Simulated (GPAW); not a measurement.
# ethane-1,2-dithiol between two Pt chains: current against bias, fitted and tested on a withheld row

System: ethane-1,2-dithiol between two Pt chains, 14 Pt, 2 S, 4 H and 2 C in the cell. Cell as run: a = 9.397, b = 9.000, c = 39.410 Å, angles 90.0, 90.0, 90.0°, 22 atoms. From the study “Settings that the conductance of ethane-1,2-dithiol between two Pt chains needs”.

Method: GPAW LCAO, PAW setups; Landauer transmission from Green's functions with principal layers (ASE), zero bias; GPAW LCAO, PAW setups; Landauer transmission from Green's functions with principal layers (ASE), zero bias (GPAW 26.7.0). Settings shared by all rows: DZP basis, LDA, grid spacing 0.2 Å, smearing width 0.1 eV, energies (-3, 3, 0.075) eV, broadening 0.0001 eV, 1×1×2 SCF mesh, 10 k-points along the leads, period 12 Å, temperature 300 K. The geometry was built from estimated bond lengths and not relaxed, so the numbers describe this model structure. The run had no spin polarisation, so a magnetic state, which chains and small molecules with open shells often have, wasn't tested. Spin-orbit coupling is left out, which matters for the heavy atoms here. Semilocal functionals put molecular levels too near the Fermi level, so such conductances usually come out too high, and chain electrodes have a sharper density of states than real ones. The currents use the zero-bias T(E) throughout, which holds only while the bias is small against the distance to the nearest feature.

Current through one cell, from the zero-bias transmission. not self-consistent under bias; the bias window is split evenly.

Computed values, one withheld:

```csv
bias (V),current (μA)
0.1,4.38
0.2,8.73
0.5,21.25
1,37.09
1.5,?
2,59.14
```

**Question.** What current should the row at bias = 1.5 V hold? Fit a suitable law to the other rows.

**Law.** With a transmission fixed at zero bias and a window split evenly, the current is odd in the bias: the first term is the conductance and the next ones follow the change of the transmission across the window. In symbols, I = c1 V + c3 V³ + c5 V⁵, with current in μA.

**Fit.** Least squares on 5 rows gives c1 = 44.433, c3 = -8.5403 and c5 = 1.2061.

| bias (V) | computed | fit | computed − fit |
| --- | --- | --- | --- |
| 0.1 | 4.38 | 4.435 | -0.055 |
| 0.2 | 8.73 | 8.819 | -0.089 |
| 0.5 | 21.25 | 21.187 | 0.063 |
| 1 | 37.09 | 37.099 | -0.009 |
| 2 | 59.14 | 59.139 | 0.001 |

In this fit the linear term is a conductance of 0.573 G₀ (G₀ = 77.48 μS).

**Prediction.** At bias = 1.5 V the law predicts 46.985 μA. The computed value is 49.55 μA, 2.565 above the prediction (5.5 % of it). The row lies between fitted rows, so this is an interpolation. The miss is 47 times the rms residual of the fit, 0.055.

So the prediction fails: the law follows the fitted rows but not this one.

Run time: 2.5 min on 2 threads of Intel Xeon 6975P-C (Granite Rapids), shared host (GPAW, transmission, LDA, LCAO, H2Pt7CS, 22 atoms, k-mesh 1×1×2, basis dzp, transverse mesh 1×1).

[Logs are printed without paths, hosts, clocks, repeated set-up lines and the standing remarks that a program may print on its own settings, such as how far it seeks lower states.]

[Hosts, paths, dates, database ids (printed as entryN), source tags and the programs' standing remarks are cut or masked in the printed files.]
